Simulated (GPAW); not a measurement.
# Fe3 on Ir4 111: parallel and opposed starts

Does Fe3 on Ir4 111 prefer parallel or opposed moments, or none?

Program: GPAW 26.7.0. Level of theory: PBE; plane waves with GPAW's PAW setups, scalar-relativistic. Results are calculated unless marked as measured.

**1. Starting point**

The cell holds 7 atoms: 4 Ir and 3 Fe. Its edges and angles: a = 2.715 Å, b = 2.715 Å, c = 24.383 Å, α = 90.0°, β = 90.0°, γ = 120.0°. ideal sites on the substrate's mesh, layer spacings from atomic volumes, unrelaxed, 12 A of vacuum. Vacuum lies along c.

As a file:

```
Ir Fe
1.0
     2.71458    0.00000    0.00000
    -1.35729    2.35090    0.00000
     0.00000    0.00000   24.38305
Ir Fe
4 3
Direct
  0.00000 0.00000 0.24607
  0.33333 0.66667 0.33701
  0.66667 0.33333 0.42794
  0.00000 0.00000 0.51888
  0.33333 0.66667 0.60226
  0.66667 0.33333 0.67810
  0.00000 0.00000 0.75393
```

**2. Start 1: ferro +++**

The parallel start comes first: it fits the smallest cell, keeps the most symmetry and shows whether parallel moments form.

Contents of order1.py:

```python
import json
import numpy as np
from ase import Atoms
from ase.parallel import paropen, parprint
from gpaw import GPAW

atoms = Atoms(['Ir', 'Ir', 'Ir', 'Ir', 'Fe', 'Fe', 'Fe'],
    cell=[[2.714583, 0.0, 0.0],
         [-1.357291, 2.350898, 0.0],
         [0.0, 0.0, 24.383051]],
    scaled_positions=[[0.0, 0.0, 0.246073],
         [0.333333, 0.666667, 0.337008],
         [0.666667, 0.333333, 0.427943],
         [0.0, 0.0, 0.518878],
         [0.333333, 0.666667, 0.602262],
         [0.666667, 0.333333, 0.678095],
         [0.0, 0.0, 0.753927]],
    pbc=True,
    magmoms=[0.0, 0.0, 0.0, 0.0, 2.6, 2.6, 2.6])
atoms.calc = GPAW(mode={'name': 'pw', 'ecut': 450},
    xc='PBE',
    kpts={'size': (18, 18, 1), 'gamma': True},
    occupations={'name': 'fermi-dirac', 'width': 0.05},
    convergence={'density': 1e-05, 'energy': 1e-05},
    maxiter=200,
    mixer={'name': 'pulay', 'beta': 0.03, 'nmaxold': 8, 'weight': 100},
    symmetry={'tolerance': 1e-4},
    txt='order1.txt')
e = atoms.get_potential_energy(force_consistent=True)
res = {'free_energy': e, 'energy_sigma0': atoms.get_potential_energy(), 'fermi_energy': atoms.calc.get_fermi_level()}
res['moments'] = atoms.get_magnetic_moments().tolist()
res['total'] = atoms.get_magnetic_moment()
parprint('site moments (muB):', np.round(res['moments'], 3))
parprint(f"total moment: {res['total']:.3f} muB")
parprint(f'free energy: {e:.6f} eV')
atoms.calc.write('order1.gpw')
with paropen('results.json', 'w') as f:
    json.dump(res, f)
```

Command:

```
$ OMP_NUM_THREADS=1 mpirun -n 4 gpaw python order1.py > order1.log
```

Numbers of over 12 decimals in the logs are rounded to 6 here.

The log of the run:

```text
site moments (muB): [ 9.000e-03 -2.000e-03 -7.700e-02  5.300e-02  2.415e+00  2.468e+00
  2.762e+00]
total moment: 7.752 muB
free energy: -62.234949 eV

--- order1.txt ---
Input parameters:
  mode=PW(ecut=450),
  convergence={'density': 1e-05, 'energy': 1e-05},
  kpts=MonkhorstPack(size=(18, 18, 1), gamma=True),
  maxiter=200,
  mixer=Pulay(name='pulay', nmaxold=8, beta=0.03, weight=100, sigma=0.015, g_ss=None),
  occupations=Occupations(name='fermi-dirac', width=0.05),
  symmetry=Symmetry(tolerance=0.0001),
  xc=XC(name='PBE')

Diagonalizing LCAO Hamiltonian
Converting LCAO to pw mode

       Fe

           Fe

        Fe

       Ir

           Ir

        Ir

       Ir

Atoms  # Å, Bohr magnetons
|   | symbol |         x |        y |         z |    initial magnetic moments |
|---|--------|-----------|----------|-----------|-----------------------------|
| 0 |     Ir |  0.000000 | 0.000000 |  6.000011 | ( 0.0000,  0.0000,  0.0000) |
| 1 |     Ir | -0.000001 | 1.567266 |  8.217283 | ( 0.0000,  0.0000,  0.0000) |
| 2 |     Ir |  1.357293 | 0.783632 | 10.434556 | ( 0.0000,  0.0000,  0.0000) |
| 3 |     Ir |  0.000000 | 0.000000 | 12.651829 | ( 0.0000,  0.0000,  0.0000) |
| 4 |     Fe | -0.000001 | 1.567266 | 14.684985 | ( 0.0000,  0.0000,  2.6000) |
| 5 |     Fe |  1.357293 | 0.783632 | 16.534025 | ( 0.0000,  0.0000,  2.6000) |
| 6 |     Fe |  0.000000 | 0.000000 | 18.383040 | ( 0.0000,  0.0000,  2.6000) |

Unit cell  # Å
| periodic |         x |        y |         z |   lengths |     angles |
|----------|-----------|----------|-----------|-----------|------------|
|      yes |  2.714583 | 0.000000 |  0.000000 |  2.714583 |  90.000000 |
|      yes | -1.357291 | 2.350898 |  0.000000 |  2.714583 |  90.000000 |
|      yes |  0.000000 | 0.000000 | 24.383051 | 24.383051 | 119.999989 |

Number of symmetries: 6

BZ-sampling:
  Number of BZ points: 324
  Number of IBZ points: 37

  Monkhorst-Pack size: [18, 18, 1]
  Monkhorst-Pack shift: [0.027778, 0.027778, 0.0]

K-points  # in reciprocal-cell coordinates
|     |                                coordinates |     weight |
|-----|--------------------------------------------|------------|
|   0 | ( -0.00000000,  -0.00000000,   0.00000000) | 0.00308642 |
|   1 | (  0.05555556,  -0.00000000,   0.00000000) | 0.01851852 |
|   2 | (  0.11111111,  -0.05555556,   0.00000000) | 0.01851852 |
|   3 | (  0.11111111,  -0.00000000,   0.00000000) | 0.01851852 |
|   4 | (  0.16666667,  -0.05555556,   0.00000000) | 0.03703704 |
|   5 | (  0.16666667,  -0.00000000,   0.00000000) | 0.01851852 |
|   6 | (  0.22222222,  -0.11111111,   0.00000000) | 0.01851852 |
|   7 | (  0.22222222,  -0.05555556,   0.00000000) | 0.03703704 |
|   8 | (  0.22222222,  -0.00000000,   0.00000000) | 0.01851852 |
|   9 | (  0.27777778,  -0.11111111,   0.00000000) | 0.03703704 |
| ... |                                            |            |
|  36 | (  0.50000000,   0.50000000,   0.00000000) | 0.00925926 |

Plane wave coefficients: 3421
Cutoff: 450.000000 eV

Spin-components: 2 (collinear spins)
Bands:           60
Projectors:      42
Spin-degeneracy: 1
Datatype:        complex128

Parallelization:
  kpt:    4
  domain: 1
  band:   1

Density:
  Valence electrons: 84.0
  Components: 2
  Grid points: [ 14  14 120]
  Charge: 0.0  # |e|

Potential:
  Grid points: [ 14  14 120]

species:
  Ir:
    name:    Iridium
    Z:       77.0
    valence: 15
    core:    62
    charge:  0.0  # [|e|]
    compensation charges:
      type: gauss
      rc: 0.40  # [Å]
      lmax: 2
    cutoffs:
      filter: 2.40  # [Å]
      core: 2.36  # [Å]
    projectors
    | kind |    occ | energy [eV] | rcut [Å] |
    |------|--------|-------------|----------|
    |   6s |  2.000 |      -6.307 |    1.296 |
    |   5p |  6.000 |     -54.741 |    1.328 |
    |   6p |  0.000 |      -1.224 |    1.328 |
    |   5d |  7.000 |      -7.169 |    1.286 |
    |    s |        |      20.905 |    1.296 |
    |    d |        |      20.043 |    1.286 |

    Using partial waves for Ir as LCAO basis

  Fe:
    name:    Iron
    Z:       26.0
    valence: 8
    core:    18
    charge:  0.0  # [|e|]
    compensation charges:
      type: gauss
      rc: 0.33  # [Å]
      lmax: 2
    cutoffs:
      filter: 2.06  # [Å]
      core: 2.67  # [Å]
    projectors
    | kind |    occ | energy [eV] | rcut [Å] |
    |------|--------|-------------|----------|
    |   4s |  2.000 |      -5.291 |    1.164 |
    |   4p |  0.000 |      -1.326 |    1.058 |
    |   3d |  6.000 |      -7.505 |    1.058 |
    |    s |        |      21.920 |    1.164 |
    |    p |        |      25.885 |    1.058 |
    |    d |        |      19.706 |    1.058 |

    Using partial waves for Fe as LCAO basis

Reference energy: -2041797.761142  # eV

eigensolver:
  PPCG
  Converge bands: occupied
  niter=2

density mixing:
  Pulay-Mixer
  Linear mixing parameters: 0.03
  Old densities: 8
  Fourier metric: weight=100, sigma=0.015

occupation numbers:
  Fermi-Dirac:
    width: 0.0500  # eV

poisson solver:
  ecut: 3600.000000  # eV

xc functional:
  name: PBE with 2 nearest neighbor stencil

convergence criteria:
- Maximum integral of absolute [dens]ity change: 1e-05 electrons / valence electron
- Maximum [total energy] change in last 3 cyles: 1e-05 eV / valence electron
- Maximum integral of absolute [eigenst]ate change: 4e-08 eV^2 / valence electron
maximum number of iterations: 200

SCF iterations
|iter     |      energy | eigst |  dens |  magmom |
|---------|-------------|-------|-------|---------|
|iter:   1|       0s |  -84.845635 | +0.26 |       |  +7.8073|
|iter:   2|       5s | -320.273954 | +1.04 | -0.53 |  +7.6131|
|iter:   3|       9s |  -75.503054 | -0.33 | -0.27 |  +7.5608|
|iter:   4|      13s |  -65.296028 | -1.65 | -0.77 |  +7.5587|
|iter:   5|      17s |  -65.867437 | -2.76 | -0.96 |  +7.5533|
|iter:   6|      22s |  -62.825926 | -2.45 | -0.95 |  +7.5715|
|iter:   7|      26s |  -62.316890 | -2.62 | -1.19 |  +7.5818|
|iter:   8|      30s |  -62.262352 | -3.59 | -1.28 |  +7.5815|
|iter:   9|      34s |  -63.327949 | -1.75 | -1.30 |  +7.5735|
|iter:  10|      39s |  -62.562616 | -2.43 | -1.17 |  +7.5788|
[... 38 iterations left out ...]
|iter:  49|     196s |  -62.204307c| -7.61c| -4.34 |  +7.7521|
|iter:  50|     199s |  -62.204309c| -7.81c| -4.40 |  +7.7522|
|iter:  51|     201s |  -62.204310c| -8.17c| -4.43 |  +7.7524|
|iter:  52|     204s |  -62.204310c| -7.64c| -4.45 |  +7.7525|
|iter:  53|     206s |  -62.204311c| -7.77c| -4.67 |  +7.7528|
|iter:  54|     208s |  -62.204310c| -8.07c| -4.76 |  +7.7528|
|iter:  55|     210s |  -62.204309c| -8.49c| -4.80 |  +7.7528|
|iter:  56|     212s |  -62.204308c| -8.35c| -4.83 |  +7.7525|
|iter:  57|     214s |  -62.204308c| -8.45c| -4.95 |  +7.7523|
|iter:  58|     216s |  -62.204309c| -8.61c| -5.05c|  +7.7525|

Converged in 58 steps
Energy contributions relative to reference atoms: (reference = -2041797.761142)

Energy contributions:
  Kinetic:          46.660298
  Coulomb:         -40.784791
  Zero:             -0.506640
  External:          0.000000
  Xc:              -67.542535
  Entropy:          -0.061280
  Spinorbit:         0.000000
  ----------------------------
  Free energy:     -62.234949
  Extrapolated:    -62.204309

dipole moment: (-13.163195, -22.781052, 0.110150)  # |e|*Ang

Total magnetic moment: (0.000000, 0.000000, 7.752460)

Local magnetic moments
|        x |        y |         z |
|----------|----------|-----------|
| 0.000000 | 0.000000 |  0.009311 |  # Ir   0
| 0.000000 | 0.000000 | -0.002313 |  # Ir   1
| 0.000000 | 0.000000 | -0.077246 |  # Ir   2
| 0.000000 | 0.000000 |  0.052850 |  # Ir   3
| 0.000000 | 0.000000 |  2.414570 |  # Fe   4
| 0.000000 | 0.000000 |  2.467904 |  # Fe   5
| 0.000000 | 0.000000 |  2.761694 |  # Fe   6

Fermi level: 5.695
Eigenvalues  # (at kpt = [-0.000, -0.000, 0.000])
| band index |      eig [eV] | occ [0-1] |      eig [eV] | occ [0-1] |
|------------|---------------|-----------|---------------|-----------|
|          0 |       -44.385 |     1.000 |       -44.411 |     1.000 |
|        ... |               |           |               |           |
|         39 |         4.053 |     1.000 |         5.517 |     0.972 |
|         40 |         4.214 |     1.000 |         5.569 |     0.925 |
|         41 |         4.215 |     1.000 |         5.570 |     0.925 |
|         42 |         4.281 |     1.000 |         5.638 |     0.756 |
|         43 |         4.534 |     1.000 |         6.000 |     0.002 |
|         44 |         4.534 |     1.000 |         6.000 |     0.002 |
|         45 |         4.771 |     1.000 |         6.358 |     0.000 |
|         46 |         4.771 |     1.000 |         6.358 |     0.000 |
|         47 |         5.208 |     1.000 |         6.395 |     0.000 |
|         48 |         5.208 |     1.000 |         6.744 |     0.000 |
|         49 |         5.495 |     0.982 |         6.880 |     0.000 |
|         50 |         5.798 |     0.112 |         6.881 |     0.000 |
|         51 |         5.798 |     0.112 |         7.185 |     0.000 |
|         52 |         6.365 |     0.000 |         7.185 |     0.000 |
|         53 |         6.435 |     0.000 |         7.787 |     0.000 |
|        ... |               |           |               |           |
|         59 |        14.812 |     0.000 |        15.257 |     0.000 |

No gap
No difference between direct/indirect transitions
```

It took 3.8 min on 4 MPI ranks of INTEL XEON PLATINUM 8581C at 2.10GHz (Emerald Rapids), shared host; peak memory 1.1 GiB; 15 min of CPU time.

Spin moment in the augmentation sphere by atom:

| atom | spin moment in the augmentation sphere (μB) |
| --- | --- |
| Ir1 | 0.01 |
| Ir2 | 0.00 |
| Ir3 | -0.08 |
| Ir4 | 0.05 |
| Fe5 | 2.41 |
| Fe6 | 2.47 |
| Fe7 | 2.76 |

This step gave:

* magnetization: 7.752 μB
* final state: ferromagnetic

After 58 cycles the largest moment stands at 2.76 μB.

**3. Order 2, typed as ferri ++-**

An opposed order shows whether the pairs that it reverses prefer unlike signs.

order2.py is the script of step 2 with these lines changed:

```diff
@@ -18,3 +18,3 @@
     pbc=True,
-    magmoms=[0.0, 0.0, 0.0, 0.0, 2.6, 2.6, 2.6])
+    magmoms=[0.0, 0.0, 0.0, 0.0, 2.6, 2.6, -2.6])
 atoms.calc = GPAW(mode={'name': 'pw', 'ecut': 450},
@@ -27,3 +27,3 @@
     symmetry={'tolerance': 1e-4},
-    txt='order1.txt')
+    txt='order2.txt')
 e = atoms.get_potential_energy(force_consistent=True)
@@ -35,3 +35,3 @@
 parprint(f'free energy: {e:.6f} eV')
-atoms.calc.write('order1.gpw')
+atoms.calc.write('order2.gpw')
 with paropen('results.json', 'w') as f:
```

Command:

```
$ OMP_NUM_THREADS=1 mpirun -n 4 gpaw python order2.py > order2.log
```

The log of the run:

```text
site moments (muB): [-0.005 -0.014 -0.079  0.078  2.481  2.021 -2.491]
total moment: 1.965 muB
free energy: -61.932871 eV

--- order2.txt ---
Input parameters:
  mode=PW(ecut=450),
  convergence={'density': 1e-05, 'energy': 1e-05},
  kpts=MonkhorstPack(size=(18, 18, 1), gamma=True),
  maxiter=200,
  mixer=Pulay(name='pulay', nmaxold=8, beta=0.03, weight=100, sigma=0.015, g_ss=None),
  occupations=Occupations(name='fermi-dirac', width=0.05),
  symmetry=Symmetry(tolerance=0.0001),
  xc=XC(name='PBE')

Diagonalizing LCAO Hamiltonian
Converting LCAO to pw mode

       Fe

           Fe

        Fe

       Ir

           Ir

        Ir

       Ir

Atoms  # Å, Bohr magnetons
|   | symbol |         x |        y |         z |    initial magnetic moments |
|---|--------|-----------|----------|-----------|-----------------------------|
| 0 |     Ir |  0.000000 | 0.000000 |  6.000011 | ( 0.0000,  0.0000,  0.0000) |
| 1 |     Ir | -0.000001 | 1.567266 |  8.217283 | ( 0.0000,  0.0000,  0.0000) |
| 2 |     Ir |  1.357293 | 0.783632 | 10.434556 | ( 0.0000,  0.0000,  0.0000) |
| 3 |     Ir |  0.000000 | 0.000000 | 12.651829 | ( 0.0000,  0.0000,  0.0000) |
| 4 |     Fe | -0.000001 | 1.567266 | 14.684985 | ( 0.0000,  0.0000,  2.6000) |
| 5 |     Fe |  1.357293 | 0.783632 | 16.534025 | ( 0.0000,  0.0000,  2.6000) |
| 6 |     Fe |  0.000000 | 0.000000 | 18.383040 | ( 0.0000,  0.0000, -2.6000) |

Unit cell  # Å
| periodic |         x |        y |         z |   lengths |     angles |
|----------|-----------|----------|-----------|-----------|------------|
|      yes |  2.714583 | 0.000000 |  0.000000 |  2.714583 |  90.000000 |
|      yes | -1.357291 | 2.350898 |  0.000000 |  2.714583 |  90.000000 |
|      yes |  0.000000 | 0.000000 | 24.383051 | 24.383051 | 119.999989 |

Number of symmetries: 6

BZ-sampling:
  Number of BZ points: 324
  Number of IBZ points: 37

  Monkhorst-Pack size: [18, 18, 1]
  Monkhorst-Pack shift: [0.027778, 0.027778, 0.0]

Plane wave coefficients: 3421
Cutoff: 450.000000 eV

Spin-components: 2 (collinear spins)
Bands:           56
Projectors:      42
Spin-degeneracy: 1
Datatype:        complex128

Parallelization:
  kpt:    4
  domain: 1
  band:   1

Density:
  Valence electrons: 84.0
  Components: 2
  Grid points: [ 14  14 120]
  Charge: 0.0  # |e|

Potential:
  Grid points: [ 14  14 120]

[... setups left out ...]
Reference energy: -2041797.761142  # eV

eigensolver:
  PPCG
  Converge bands: occupied
  niter=2

density mixing:
  Pulay-Mixer
  Linear mixing parameters: 0.03
  Old densities: 8
  Fourier metric: weight=100, sigma=0.015

occupation numbers:
  Fermi-Dirac:
    width: 0.0500  # eV

poisson solver:
  ecut: 3600.000000  # eV

xc functional:
  name: PBE with 2 nearest neighbor stencil

convergence criteria:
- Maximum integral of absolute [dens]ity change: 1e-05 electrons / valence electron
- Maximum [total energy] change in last 3 cyles: 1e-05 eV / valence electron
- Maximum integral of absolute [eigenst]ate change: 4e-08 eV^2 / valence electron
maximum number of iterations: 200

SCF iterations
|iter     |      energy | eigst |  dens |  magmom |
|---------|-------------|-------|-------|---------|
|iter:   1|       0s |  -84.970293 | +0.28 |       |  +2.6024|
|iter:   2|       4s | -292.247639 | +1.16 | -0.53 |  +2.5474|
|iter:   3|       9s |  -87.141759 | -0.15 | -0.34 |  +2.5487|
|iter:   4|      13s |  -69.607401 | -1.23 | -0.69 |  +2.5266|
|iter:   5|      16s |  -69.758208 | -2.58 | -0.86 |  +2.5268|
|iter:   6|      20s |  -69.642645 | -3.36 | -0.86 |  +2.5270|
|iter:   7|      24s |  -62.332220 | -1.83 | -0.86 |  +2.5152|
|iter:   8|      29s |  -62.133459 | -3.12 | -1.27 |  +2.5152|
|iter:   9|      33s |  -61.945140 | -2.84 | -1.32 |  +2.5066|
|iter:  10|      37s |  -62.170834 | -1.64 | -1.33 |  +2.4384|
[... 56 iterations left out ...]
|iter:  67|     250s |  -61.895831c| -8.18c| -4.42 |  +1.9674|
|iter:  68|     252s |  -61.895830c| -8.28c| -4.45 |  +1.9672|
|iter:  69|     254s |  -61.895824c| -7.77c| -4.48 |  +1.9663|
|iter:  70|     256s |  -61.895819c| -7.72c| -4.55 |  +1.9654|
|iter:  71|     258s |  -61.895817c| -8.06c| -4.63 |  +1.9650|
|iter:  72|     260s |  -61.895816c| -8.22c| -4.67 |  +1.9648|
|iter:  73|     262s |  -61.895816c| -8.56c| -4.72 |  +1.9650|
|iter:  74|     263s |  -61.895816c| -8.81c| -4.81 |  +1.9649|
|iter:  75|     265s |  -61.895815c| -8.89c| -4.92 |  +1.9648|
|iter:  76|     267s |  -61.895814c| -8.70c| -5.06c|  +1.9645|

Converged in 76 steps
Energy contributions relative to reference atoms: (reference = -2041797.761142)

Energy contributions:
  Kinetic:          39.797212
  Coulomb:         -35.210098
  Zero:             -0.492314
  External:          0.000000
  Xc:              -65.953556
  Entropy:          -0.074114
  Spinorbit:         0.000000
  ----------------------------
  Free energy:     -61.932871
  Extrapolated:    -61.895814

dipole moment: (-13.171166, -22.789498, 0.098291)  # |e|*Ang

Total magnetic moment: (0.000000, 0.000000, 1.964507)

Local magnetic moments
|        x |        y |         z |
|----------|----------|-----------|
| 0.000000 | 0.000000 | -0.005118 |  # Ir   0
| 0.000000 | 0.000000 | -0.013788 |  # Ir   1
| 0.000000 | 0.000000 | -0.078884 |  # Ir   2
| 0.000000 | 0.000000 |  0.078329 |  # Ir   3
| 0.000000 | 0.000000 |  2.481230 |  # Fe   4
| 0.000000 | 0.000000 |  2.020884 |  # Fe   5
| 0.000000 | 0.000000 | -2.491007 |  # Fe   6

Fermi level: 5.674
Eigenvalues  # (at kpt = [-0.000, -0.000, 0.000])
| band index |      eig [eV] | occ [0-1] |      eig [eV] | occ [0-1] |
|------------|---------------|-----------|---------------|-----------|
|          0 |       -44.402 |     1.000 |       -44.433 |     1.000 |
|        ... |               |           |               |           |
|         38 |         4.380 |     1.000 |         4.538 |     1.000 |
|         39 |         4.380 |     1.000 |         4.636 |     1.000 |
|         40 |         4.524 |     1.000 |         5.104 |     1.000 |
|         41 |         4.524 |     1.000 |         5.105 |     1.000 |
|         42 |         4.905 |     1.000 |         5.411 |     0.995 |
|         43 |         4.905 |     1.000 |         5.412 |     0.995 |
|         44 |         5.458 |     0.987 |         5.572 |     0.885 |
|         45 |         5.613 |     0.772 |         5.789 |     0.092 |
|         46 |         5.713 |     0.314 |         5.789 |     0.091 |
|         47 |         5.713 |     0.314 |         5.819 |     0.052 |
|         48 |         5.991 |     0.002 |         6.324 |     0.000 |
|         49 |         5.991 |     0.002 |         6.324 |     0.000 |
|         50 |         6.410 |     0.000 |         6.515 |     0.000 |
|         51 |         6.410 |     0.000 |         6.671 |     0.000 |
|         52 |         6.507 |     0.000 |         6.672 |     0.000 |
|        ... |               |           |               |           |
|         55 |        10.290 |     0.000 |        10.269 |     0.000 |

No gap
No difference between direct/indirect transitions
```

Elapsed: 4.7 min, on 4 MPI ranks; peak memory 1.1 GiB.

Spin moment in the augmentation sphere by atom:

| atom | spin moment in the augmentation sphere (μB) |
| --- | --- |
| Ir1 | -0.01 |
| Ir2 | -0.01 |
| Ir3 | -0.08 |
| Ir4 | 0.08 |
| Fe5 | 2.48 |
| Fe6 | 2.02 |
| Fe7 | -2.49 |

Numbers from this step:

```yaml
magnetization: 1.965 μB
final_state: ferrimagnetic
```

It lies 101 meV a seeded atom over the first start, and its largest moment is 2.49 μB against 2.76 μB.

**4. Energies of the orders**

These are free energies at a smearing of 0.05 eV, so its entropy term is in the differences. They are divided by the number of seeded atoms, so that cells of unlike size compare.

Orders:

| start | final state | typed order kept | energy over the lowest (meV a seeded atom) | largest site moment (μB) | net moment (μB a primitive cell) | mesh matched | CPU time (s) |
| --- | --- | --- | --- | --- | --- | --- | --- |
| ferro +++ | ferromagnetic | yes | 0 | 2.762 | 7.752 | yes | 916.1 |
| ferri ++- | ferrimagnetic | yes | 100.7 | 2.491 | 1.965 | yes | 1116 |

**5. Summary of results**

```
lowest state found  : ferromagnetic (typed ferro +++)
largest site moment : 2.76 μB
next state          : ferrimagnetic, 101 meV a seeded atom higher
```

**Reading.** The lowest state found is ferromagnetic, reached from the start ferro +++, with moments up to 2.76 μB. The next state costs 101 meV a seeded atom. Only 2 starts are shown; other collinear patterns, canted and longer-period orders are not.

[Logs and program files are shortened in this print: banners, set-up blocks, solver, clock and traceback lines can be left out without a mark of their own.]

[Logs are printed without paths, hosts, clocks, repeated set-up lines and the standing remarks that a program may print on its own settings, such as how far it seeks lower states.]

[Hosts, paths, dates, database ids (printed as entryN), source tags and the programs' standing remarks are cut or masked in the printed files.]

[Where a cell is said to come from a database of computed structures, the database is the Materials Project.]
